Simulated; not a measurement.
# HgO (model cell, started as zinc blende): from the cell to its phonons

Task: relax HgO (model cell, started as zinc blende), then find its harmonic phonons.

Main program and level: unnamed code; DFT PBEsol, scalar-relativistic, plane waves, PAW.

The structure was built from a prototype and need not be the compound's stable phase.

## (1) The starting structure

The structure is cubic, space group F-43m (No. 216). Conventional cell: a = 5.253 Å, b = 5.253 Å, c = 5.253 Å, α = 90.00°, β = 90.00°, γ = 90.00°. Hg has 4 O at 2.27 Å nearest. Nearest to O lie 4 Hg at 2.27 Å. Farther neighbours and most contacts between anions are not listed.

## (2) Bringing the structure to rest

The cell and atoms are relaxed, since residual forces and stress would shift the frequencies.

Input file input.yaml:

```yaml
crystal:
  lattice:
    - [0.0, 2.62671, 2.62671]
    - [2.62671, 0.0, 2.62671]
    - [2.62671, 2.62671, 0.0]
  atoms:
    - { symbol: Hg, position: [0.0, 0.0, 0.0] }
    - { symbol: O, position: [0.25, 0.25, 0.25] }
kpoints:
  mp_grid: { grid: [12, 12, 12] }
hamiltonian:
  xc: pbesol
scf:
  occupations: { method: gaussian, width: 0.1 }
output:
  forces: true
  stress: true
  eigenvalues: true
relax:
  adjacent_minimum: "off"
  f_tol: 0.005
  max_steps: 80
  cell: { stress_tol: 0.05 }
```

Launch:

```
dft run input.yaml --threads 4 --pin off --max-ram 7168MiB --backend cpu --events-out ev --progress --plain --runs-dir out
```

Numbers of over 12 decimals in the logs are rounded to 6 here.

The log of the run:

```text
Engine: dft, x86_64-unknown-linux-gnu
Pseudopotentials: kind: paw
Pseudopotential: Hg, paw, valence charge 20, recommended cutoff 420 eV (normal), Hg.paw
Pseudopotential: O, paw, valence charge 6, recommended cutoff 420 eV (normal), O.paw
Functional definition: PBEsol
  exchange = pbesol_x
  correlation = pbesol_c
Crystal: 2 atoms, lattice volume = 36.247 Å³
Basis set: ecut = 420 eV, 725 PW (Γ), exchange–correlation on 50×50×50 points (8 copies of the dense FFT grid, shifted against one another)
Bands: 17, of which v1, the nominal top of the filled ones, is band 13 counted from 1 (12 counted from 0)
Symmetry: 24 space group operations
Space group: F-43m (ITA 216), of the structure as read, at distance tolerance 3.3e-5 Å
k-points: 72 of 1728 (time reversal used)
Non-local potential: Hg, projectors of the file, l = 0: 3, l = 1: 2, l = 2: 2, l = 3: 1
Non-local potential: O, projectors of the file, l = 0: 2, l = 1: 2, l = 2: 1
PAW form: soft (Blöchl's): semilocal exchange-correlation on the pseudo side does not see the compensation charge
PAW frozen core: Hg, regenerated for the run's functional, and the local potential with it (the file was generated under x = pbe(κ = 0.804, μ = 0.219515), c = pbe(β = 0.066725))
PAW frozen core: O, regenerated for the run's functional, and the local potential with it (the file was generated under x = pbe(κ = 0.804, μ = 0.219515), c = pbe(β = 0.066725))
PAW one-centre angular grid: Hg, 590 points (default); XC on 64 Gauss nodes
PAW one-centre angular grid: O, 110 points (default); XC on 64 Gauss nodes
Initial density: superposition of atomic densities (neutral atoms: chi_scale 0, normalization atom), corrected by the library's trained network
Initial wavefunctions: pseudopotential atomic-orbital guess
Functional: x = pbesol(κ = 0.804, μ = 0.123457), c = pbesol(β = 0.046)
SCF iter   1: F=—  HF=-14226.726120 eV  |F-HF|=—  |Δ(HF+E_count)|=         —  Δρ=1.60e-2  dr2=8.72e-2  ethr=1.77e-3  ⟨swp⟩=5.7  Hψ=5636  notcnv=0
preconditioner: auto → Kerker (q_TF=auto, 2.581 Å⁻¹)  [metal: Δε(μ)=0.032 eV  Ē_g=12.839 eV  σ=0.100 eV  W_gap=0.18  n_scr=14 (ndim 8)  ℏωp=26.2 eV  f_vac=0.124  D(μ)=0.21/eV (n_scr^D=0)]
SCF iter   2: F=—  HF=-14226.707936 eV  |F-HF|=—  |Δ(HF+E_count)|=   1.82e-2  Δρ=2.91e-3  dr2=1.35e-3  ethr=3.36e-4  ⟨swp⟩=2.0  Hψ=2103  notcnv=0
SCF iter   3: F=—  HF=-14226.707977 eV  |F-HF|=—  |Δ(HF+E_count)|=   4.03e-5  Δρ=1.37e-3  dr2=4.63e-4  ethr=5.18e-6  ⟨swp⟩=2.0  Hψ=1390  notcnv=0
SCF iter   4: F=—  HF=-14226.708029 eV  |F-HF|=—  |Δ(HF+E_count)|=   5.28e-5  Δρ=2.98e-4  dr2=5.45e-5  ethr=1.78e-6  ⟨swp⟩=2.0  Hψ=1860  notcnv=0
SCF iter   5: F=—  HF=-14226.708051 eV  |F-HF|=—  |Δ(HF+E_count)|=   2.12e-5  Δρ=1.18e-4  dr2=6.28e-6  ethr=2.10e-7  ⟨swp⟩=2.1  Hψ=1755  notcnv=0
SCF iter   6: F=-14226.708060 eV  HF=-14226.708059 eV  |F-HF|=2.73e-7  |Δ(HF+E_count)|=   8.80e-6  Δρ=1.64e-5  dr2=9.40e-8  ethr=3.85e-10  ⟨swp⟩=4.2  Hψ=6191  notcnv=0
SCF 1 converged in 6 iterations: F = -14226.708060 eV  dr2 = 9.40e-8
  greatest PAW one-centre occupation: 1.000 electrons in one spin orbital (limit 2), on the Hg atom at site 0 (counted from 0), in its partial waves of l = 0
relax step   1: F+E_penalty+E_count = -14226.70805963 eV  Δ(F+E_penalty+E_count) = +0.000e0 eV  max|allowed force component| = 1.966e-17 eV/Å  Δτ_max = 0.0000 Å  P = -2.874 GPa  Ω = 36.247 Å³  (6 SCF iters, dr2 threshold 1.00e-7 eV, accepted)
Crystal: 2 atoms, lattice volume = 34.961 Å³
Basis set: ecut = 420 eV, 701 PW (Γ), exchange–correlation on 50×50×50 points (8 copies of the dense FFT grid, shifted against one another)
Initial density: handed on by an earlier stage of this run
Initial wavefunctions: those handed on with the density
iter 1 solved again at ethr=2.03e-6 eV; its pass at ethr=3.10e-3 eV (dr2=5.27e-4 eV) is discarded
SCF iter   1: F=—  HF=-14226.721693 eV  |F-HF|=—  |Δ(HF+E_count)|=         —  Δρ=1.83e-3  dr2=6.74e-4  ethr=2.03e-6  ⟨swp⟩=1.2  Hψ=7035  notcnv=0
preconditioner: auto → Kerker (q_TF=auto, 2.597 Å⁻¹)  [metal: Δε(μ)=0.030 eV  Ē_g=13.111 eV  σ=0.100 eV  W_gap=0.17  n_scr=14 (ndim 8)  ℏωp=26.6 eV  f_vac=0.101  D(μ)=0.21/eV (n_scr^D=0)]
SCF iter   2: F=—  HF=-14226.721569 eV  |F-HF|=—  |Δ(HF+E_count)|=   1.24e-4  Δρ=8.06e-4  dr2=1.71e-4  ethr=2.03e-6  ⟨swp⟩=2.0  Hψ=1874  notcnv=0
SCF iter   3: F=—  HF=-14226.721527 eV  |F-HF|=—  |Δ(HF+E_count)|=   4.25e-5  Δρ=4.28e-4  dr2=5.80e-5  ethr=6.58e-7  ⟨swp⟩=1.0  Hψ=1224  notcnv=0
SCF iter   4: F=—  HF=-14226.721521 eV  |F-HF|=—  |Δ(HF+E_count)|=   6.14e-6  Δρ=1.01e-4  dr2=4.54e-6  ethr=2.23e-7  ⟨swp⟩=2.0  Hψ=1874  notcnv=0
SCF iter   5: F=—  HF=-14226.721526 eV  |F-HF|=—  |Δ(HF+E_count)|=   4.82e-6  Δρ=2.89e-5  dr2=3.76e-7  ethr=1.75e-8  ⟨swp⟩=2.1  Hψ=1727  notcnv=0
SCF iter   6: F=-14226.721526 eV  HF=-14226.721526 eV  |F-HF|=6.45e-8  |Δ(HF+E_count)|=   8.62e-7  Δρ=9.75e-6  dr2=2.61e-8  ethr=7.69e-10  ⟨swp⟩=5.2  Hψ=5186  notcnv=0
SCF 2 converged in 6 iterations: F = -14226.721526 eV  dr2 = 2.61e-8
relax step   2: F+E_penalty+E_count = -14226.72152646 eV  Δ(F+E_penalty+E_count) = -1.347e-2 eV  max|allowed force component| = 3.874e-17 eV/Å  Δτ_max = 0.0000 Å  P = +0.426 GPa  Ω = 34.961 Å³  energy of the carried Pulay correction = +3.192e-3 eV  (6 SCF iters, dr2 threshold 2.00e-7 eV, accepted)
Crystal: 2 atoms, lattice volume = 35.122 Å³
iter 1 solved again at ethr=9.48e-8 eV; its pass at ethr=3.10e-3 eV (dr2=2.47e-5 eV) is discarded
SCF iter   1: F=—  HF=-14226.721339 eV  |F-HF|=—  |Δ(HF+E_count)|=         —  Δρ=2.44e-4  dr2=1.22e-5  ethr=9.48e-8  ⟨swp⟩=2.0  Hψ=6820  notcnv=0
preconditioner: auto → Kerker (q_TF=auto, 2.595 Å⁻¹)  [metal: Δε(μ)=0.030 eV  Ē_g=13.073 eV  σ=0.100 eV  W_gap=0.17  n_scr=14 (ndim 8)  ℏωp=26.6 eV  f_vac=0.110  D(μ)=0.21/eV (n_scr^D=0)]
SCF iter   2: F=—  HF=-14226.721321 eV  |F-HF|=—  |Δ(HF+E_count)|=   1.76e-5  Δρ=1.02e-4  dr2=2.83e-6  ethr=4.67e-8  ⟨swp⟩=2.0  Hψ=1873  notcnv=0
SCF iter   3: F=—  HF=-14226.721321 eV  |F-HF|=—  |Δ(HF+E_count)|=   4.17e-7  Δρ=5.72e-5  dr2=1.03e-6  ethr=1.09e-8  ⟨swp⟩=1.0  Hψ=1224  notcnv=0
SCF iter   4: F=-14226.721321 eV  HF=-14226.721321 eV  |F-HF|=7.67e-8  |Δ(HF+E_count)|=   1.46e-7  Δρ=1.28e-5  dr2=6.83e-8  ethr=7.69e-10  ⟨swp⟩=2.0  Hψ=4323  notcnv=0
SCF 3 converged in 4 iterations: F = -14226.721321 eV  dr2 = 6.83e-8
relax step   3: F+E_penalty+E_count = -14226.72132086 eV  Δ(F+E_penalty+E_count) = +2.056e-4 eV  max|allowed force component| = 4.279e-17 eV/Å  Δτ_max = 0.0000 Å  P = -0.025 GPa  Ω = 35.122 Å³  energy of the carried Pulay correction = +2.787e-3 eV  (4 SCF iters, dr2 threshold 2.00e-7 eV, accepted)
[...]
relax step   4: F+E_penalty+E_count = -14226.71887361 eV  Δ(F+E_penalty+E_count) = +2.447e-3 eV  max|allowed force component| = 4.279e-17 eV/Å  Δτ_max = 0.0000 Å  P = -0.130 GPa  Ω = 35.122 Å³  stress off target by 1.30e-1 GPa  SCF on the basis re-selected at this cell (its energy is not comparable with the rows above)  (7 SCF iters)
[...]
relax step   5: F+E_penalty+E_count = -14226.71901015 eV  Δ(F+E_penalty+E_count) = -1.365e-4 eV  max|allowed force component| = 3.759e-17 eV/Å  Δτ_max = 0.0000 Å  P = -0.002 GPa  Ω = 35.075 Å³  energy of the carried Pulay correction = +1.174e-4 eV  (4 SCF iters, dr2 threshold 4.21e-8 eV, accepted)
iter 1 solved again at ethr=1.26e-7 eV; its pass at ethr=3.10e-3 eV (dr2=3.28e-5 eV) is discarded
SCF iter   1: F=—  HF=-14226.718932 eV  |F-HF|=—  |Δ(HF+E_count)|=         —  Δρ=9.11e-6  dr2=9.65e-9  ethr=1.26e-7  ⟨swp⟩=3.0  Hψ=8928  notcnv=0
eigensolver tolerance schedule: the retry pair's looser diagonalisation over-reported the residual by 3397.34 of it (diagonalisation noise at 0.16 of the residual, at the tolerance the schedule requests for it); recorded, not acted on — ethr = c·dr2/N_el stays at c = 1.0e-1
SCF iter   2: F=—  HF=-14226.718920 eV  |F-HF|=—  |Δ(HF+E_count)|=   1.11e-5  Δρ=5.11e-6  dr2=5.50e-9  ethr=3.71e-11  ⟨swp⟩=2.2  Hψ=1989  notcnv=0
SCF iter   3: F=—  HF=-14226.718920 eV  |F-HF|=—  |Δ(HF+E_count)|=   4.81e-9  Δρ=2.18e-6  dr2=1.72e-9  ethr=2.12e-11  ⟨swp⟩=2.2  Hψ=1637  notcnv=0
SCF iter   4: F=—  HF=-14226.718920 eV  |F-HF|=—  |Δ(HF+E_count)|=   1.35e-9  Δρ=9.62e-7  dr2=2.94e-10  ethr=6.62e-12  ⟨swp⟩=2.1  Hψ=1685  notcnv=0
SCF iter   5: F=—  HF=-14226.718920 eV  |F-HF|=—  |Δ(HF+E_count)|=  4.67e-10  Δρ=2.69e-7  dr2=2.19e-11  ethr=1.13e-12  ⟨swp⟩=2.0  Hψ=1857  notcnv=0
SCF iter   6: F=-14226.718920 eV  HF=-14226.718920 eV  |F-HF|=5.46e-12  |Δ(HF+E_count)|=  3.09e-11  Δρ=7.62e-8  dr2=9.48e-13  ethr=1.00e-12  ⟨swp⟩=5.0  Hψ=4627  notcnv=0
SCF 6 converged in 6 iterations: F = -14226.718920 eV  dr2 = 9.48e-13
relax step   6: F+E_penalty+E_count = -14226.71892047 eV  Δ(F+E_penalty+E_count) = +8.968e-5 eV  max|allowed force component| = 3.469e-17 eV/Å  Δτ_max = 0.0000 Å  P = -0.005 GPa  Ω = 35.075 Å³  stress off target by 4.52e-3 GPa  SCF on the basis re-selected at this cell (its energy is not comparable with the rows above)  (6 SCF iters)
basis re-selected at this cell: Δ(F+E_penalty+E_count) = +8.968e-5 eV, ΔP = -0.002 GPa vs the last step (what re-selecting the basis moved, of the pressure what is left beyond the Pulay correction that the steps carried, after the strain that the cell walked since its last selection, with what the two solves' SCF thresholds leave and, on support functions, any second-order correction that the steps lacked; it is no m [...]
SCF converged after 6 iterations
Free energy (F): -14226.718920 eV
Harris-Foulkes:  -14226.718920 eV  (|F-HF|=5.46e-12)
Internal energy: -14226.717892 eV  (E = F + TS)
E sigma→0 (E₀):  -14226.718406 eV
Entropy (-TS):   -0.001028 eV (-0.514 meV/atom)
Fermi energy:    9.590784 eV
--- Per-component energies (eV) ---
  E_band       = -447.708906
  E_kinetic    = 774.184159
  E_local      = -3181.018395  (includes V_loc(G=0)·N_el)
  E_nonlocal   = 127.313711
  E_hartree    = 1330.536620
  E_xc         = -289.323292
  E_vxc        = -351.921010  (∫ρ·V_xc dr)
  E_paw        = -9952.311436  (= ΣΔE_a)
  E_vpaw       = -477.343788  (= ΣTr[D̂ρ^β])
  E_aug_tail   = 0.003146  (compensation charges beyond the density's cutoff)
  E_ewald      = -3036.466345
  E_core_change = 0.363939  (= ΣΔE_core)
  E_smearing   = -0.001028  (= −TS)
  E_closure    = 0.000000  (closes the sum)
  Σ components = -14226.718920   (vs F -14226.718920, Δ=0.00e0)
--- Forces (eV/Å), atoms counted from 1 ---
  atom   1  Hg    -0.00000000    -0.00000000    -0.00000000
  atom   2  O     -0.00000000    -0.00000000    -0.00000000
  max |Σ_I F_I| component: 1.26e-16 eV/Å
--- Stress (GPa, compression-positive) ---
       -0.004518      -0.000000       0.000000
       -0.000000      -0.004518      -0.000000
        0.000000      -0.000000      -0.004518
  P = ⅓ Tr σ = -0.0045 GPa (-0.045 kbar)
--- Band table (eV; the first three rows and the last of 72) ---
  k-point 0: bands = [... 9 lower, 4.6062, 7.6013, 9.5662, 9.5662, 9.5662, 20.9294, 20.9294, 20.9294]
  k-point 1: bands = [... 9 lower, 4.6010, 7.6150, 9.5227, 9.5227, 9.5961, 20.0816, 20.9719, 20.9719]
  k-point 2: bands = [... 9 lower, 4.5952, 7.4999, 9.3973, 9.3973, 9.8075, 18.5941, 21.0621, 21.0621]
  k-point 71: bands = [... 9 lower, 5.3094, 5.6112, 6.8590, 7.9587, 14.2067, 15.9003, 17.9700, 18.3615]
--- Relaxed structure (4 steps of the walk, 4 accepted, 2 SCFs on fresh bases) ---
  F+E_penalty+E_count = -14226.71892047 eV   max|allowed force component| = 3.469e-17 eV/Å   (the final SCF, on the basis selected at the relaxed cell)
  cell:  # Å, volume = 35.0755 Å³
    - [0, 2.598111, 2.598111]
    - [2.598111, 0, 2.598111]
    - [2.598111, 2.598111, 0]
  atoms:
    - { symbol: Hg, position: [0, 0, 0] }
    - { symbol: O, position: [0.25, 0.25, 0.25] }
```

Wall time 2.7 s (4 threads of AMD EPYC 9R45, shared host); peak memory 0.43 GiB.

Relaxation path:

```
step  energy less that of the first step (eV)  largest force component (eV/Å)  pressure (GPa)  volume (Å³)
   1                                   0.0000                          0.0000           -2.87        36.25
   2                                  -0.0135                          0.0000            0.43        34.96
   3                                  -0.0133                          0.0000           -0.03        35.12
  4*                                  -0.0108                          0.0000           -0.13        35.12
   5                                  -0.0109                          0.0000            0.00        35.08
  6*                                  -0.0109                          0.0000            0.00        35.08
```

Relaxation steps marked * repeat the geometry before them on a plane-wave basis chosen anew for their cell, so energy and pressure can jump there.

The run keeps the 24 symmetry operations that it works with, so distortions that break them were not tested.

```
conventional cell, symmetrised  before  after  change
                         a (Å)   5.253  5.196  -1.1 %
                         b (Å)   5.253  5.196  -1.1 %
                         c (Å)   5.253  5.196  -1.1 %
              volume (Å³/atom)   18.12  17.54  -3.2 %
```

Final coordinates:

```xyz
2
Lattice="0.0000 2.5981 2.5981 2.5981 0.0000 2.5981 2.5981 2.5981 0.0000" Properties=species:S:1:pos:R:3 pbc="T T T"
Hg    0.0000    0.0000    0.0000
O     1.2991    1.2991    1.2991
```

Numbers from this step:

* pressure: -0.004518 GPa
* volume per atom: 17.54 Å³
* gap on the k-mesh: 0 eV

In this step the volume went from 18.12 to 17.54 Å³/atom.

## (3) Tight relaxation

Phonons need a cell at rest on their own settings, so the relaxation is repeated with tight tolerances on forces and stress, using the mesh and the filling of the phonon run that follows.

input.yaml, the sections that differ from step 2:

```yaml
crystal:
  lattice:
    - [0.0, 2.5981114436, 2.5981114436]
    - [2.5981114436, 0.0, 2.5981114436]
    - [2.5981114436, 2.5981114436, 0.0]
  atoms:
    - { symbol: Hg, position: [0.0, 0.0, 0.0] }
    - { symbol: O, position: [0.25, 0.25, 0.25] }
scf:
  occupations: { method: methfessel_paxton, width: 0.15 }
relax:
  adjacent_minimum: "off"
  f_tol: 0.001
  max_steps: 60
  cell: { stress_tol: 0.01 }
# kpoints, hamiltonian, output: as in step 2
```

The log of the run:

```text
[...]
Crystal: 2 atoms, lattice volume = 35.075 Å³
Basis set: ecut = 420 eV, 701 PW (Γ), exchange–correlation on 50×50×50 points (8 copies of the dense FFT grid, shifted against one another)
Bands: 17, of which v1, the nominal top of the filled ones, is band 13 counted from 1 (12 counted from 0)
Symmetry: 24 space group operations
[...]
k-points: 72 of 1728 (time reversal used)
[...]
k-point 71: bands = [... 9 lower, 5.3099, 5.6115, 6.8592, 7.9590, 14.2069, 15.9005, 17.9701, 18.3617]
--- Relaxed structure (1 steps of the walk, 1 accepted, 1 SCFs on fresh bases) ---
[...]
cell:  # Å, volume = 35.0755 Å³
    - [0.0, 2.5981114436, 2.5981114436]
    - [2.5981114436, 0.0, 2.5981114436]
    - [2.5981114436, 2.5981114436, 0.0]
  atoms:
    - { symbol: Hg, position: [0.0, 0.0, 0.0] }
    - { symbol: O, position: [0.25, 0.25, 0.25] }
[key lines of the parts left out:]
SCF converged after 7 iterations
Free energy (F): -14226.718239 eV
Fermi energy:    9.576915 eV
P = ⅓ Tr σ = -0.0037 GPa (-0.037 kbar)
```

The job ended after 1.1 s (4 threads; peak memory 0.42 GiB; 3.5 s of CPU time).

Little changed from the start: no atom moved by 0.005 Å and no cell edge by 0.1 %.

Numbers from this step:

```yaml
pressure: -0.003723 GPa
```

The forces vanish by symmetry and the pressure is -0.004 GPa, within the tolerances set. The cell now holds 17.54 Å³/atom.

## (4) Zone-centre response

The zone centre comes first: it holds the modes that light can see, as far as symmetry allows. No field response is asked, since the mesh shows no gap.

input.yaml: that of step 3 with these lines changed.

```diff
@@ -15,9 +15,4 @@
 output:
-  forces: true
-  stress: true
   eigenvalues: true
-relax:
-  adjacent_minimum: "off"
-  f_tol: 0.001
-  max_steps: 60
-  cell: { stress_tol: 0.01 }
+phonons:
+  method: dfpt
```

The log of the run:

```text
zone centre: on kpoints.mp_grid the ground state, and the responses unless they are solved on pairs of k-points, stand on 163 of the mesh's 1728 k-points, reduced under 8 symmetry operations, with k and −k counted as one. Each operation leaves every solved displacement unchanged or reverses it
[...]
Crystal: 2 atoms, lattice volume = 35.075 Å³
Basis set: ecut = 420 eV, 701 PW (Γ), exchange–correlation on 50×50×50 points (8 copies of the dense FFT grid, shifted against one another)
Bands: 17, of which v1, the nominal top of the filled ones, is band 13 counted from 1 (12 counted from 0)
Symmetry: 24 space group operations
k-points: 163 of 1728 (irreducible under 8 space group operations, time reversal used)
[...]
SCF iter   1: F=—  HF=-14226.735047 eV  |F-HF|=—  |Δ(HF+E_count)|=         —  Δρ=1.57e-2  dr2=8.04e-2  ethr=1.77e-3  ⟨swp⟩=5.2  Hψ=12596  notcnv=0
[...]
SCF iter  10: F=-14226.718239 eV  HF=-14226.718239 eV  |F-HF|=1.46e-11  |Δ(HF+E_count)|=  7.64e-11  S|Δr|=    0.00e0  Δρ=1.04e-7  dr2=3.95e-12  ethr=1.00e-12  ⟨swp⟩=4.0  Hψ=12716  notcnv=0
SCF 1 converged in 10 iterations: F = -14226.718239 eV  dr2 = 3.95e-12
[...]
DFPT response loops at Γ: preconditioner auto → Kerker (q_TF=auto, 2.595 Å⁻¹) (partly filled bands, converged f_vac=0.110); β = 1.00, the filter's whole step (`scf.mixing.beta` (0.50) is not read by the response loops under this deck's `scf.mixing.preconditioner`; to damp them name `kerker` or `kerker_dos`, under which they read `scf.mixing.beta`, and type it under 1.00, their step now; both keys bind the ground state too); Broyden in place of MSR1
SCF converged after 10 iterations
[...]
Free energy (F): -14226.718239 eV
[...]
Internal energy: -14226.718892 eV  (E = F + TS)
E sigma→0 (E₀):  -14226.718402 eV
Entropy (-TS):   0.000654 eV (0.327 meV/atom)
Fermi energy:    9.576914 eV
[...]
--- Band table (eV; the first three rows and the last of 163) ---
  k-point 0: bands = [... 9 lower, 4.6067, 7.6015, 9.5666, 9.5666, 9.5666, 20.9296, 20.9296, 20.9296]
  k-point 1: bands = [... 9 lower, 4.6015, 7.6152, 9.5230, 9.5230, 9.5964, 20.0817, 20.9720, 20.9720]
  k-point 2: bands = [... 9 lower, 4.5957, 7.5002, 9.3977, 9.3977, 9.8078, 18.5942, 21.0623, 21.0623]
  k-point 162: bands = [... 9 lower, 5.3099, 5.6115, 6.8592, 7.9590, 14.2069, 15.9005, 17.9701, 18.3617]
--- Phonons (Γ-DFPT): 2 representative perturbations + reference, on 163 of 1728 k-points (Σ response iterations 6) ---
  k mesh reduced under 8 symmetry operations, with k and −k counted as one. Each operation leaves every solved displacement unchanged or reverses it
  ASR residual: 5.147e-5 → 0.000e0 eV/Å²; symmetrization residual: 2.037e-6 eV/Å²
  ASR residual per site (eV/Å²): 4.07e-6 5.15e-5
  Γ frequencies (cm⁻¹): 0.00 0.00 0.00 181.24 181.24 181.24
  non-analytic LO–TO correction: not included (Born effective charges unavailable; polar crystals: no LO–TO splitting at Γ)
```

Wall time 3.6 s (4 threads); peak memory 0.6 GiB.

In the SCF lines HF is the Harris–Foulkes energy and dr2 the Hartree energy of the density residual, in eV; the loop may stop once dr2 is under the threshold and the program's other checks hold. Hψ counts applications of the Hamiltonian.

This step gave:

- sum-rule residual before enforcement: 5.15e-5 eV/Å²
- point group: -43m
- highest optical mode at the zone centre (no LO-TO term): 181.2 cm⁻¹
- lowest optical zone-centre mode: 181.2 cm⁻¹

Patterns of degenerate modes are one choice out of their space. Modes at Γ, with each element's share of the kinetic energy:

```
mode  frequency (cm⁻¹)  symmetry  Hg %  O %
   1               0.0  acoustic    93    7
   2               0.0  acoustic    93    7
   3               0.0  acoustic    93    7
   4             181.2        T2     7   93
   5             181.2        T2     7   93
   6             181.2        T2     7   93
```

Displacements in mode 6 (181.2 cm⁻¹), the largest set to 1:
```
Hg1  0.00 -0.08  0.00
O2   0.00  1.00  0.00
```

Before it was imposed, the acoustic sum rule was missed by 5.1e-5 eV/Å². Small misses are needed for a sound result but don't prove that mesh and cutoff are converged. The lowest optical mode is real, 181 cm⁻¹.

(Part 1 of 2 ends here.)

[Logs are printed without paths, hosts, clocks, repeated set-up lines and the standing remarks that a program may print on its own settings, such as how far it seeks lower states.]

[Hosts, paths, dates, database ids (printed as entryN), source tags and the programs' standing remarks are cut or masked in the printed files.]
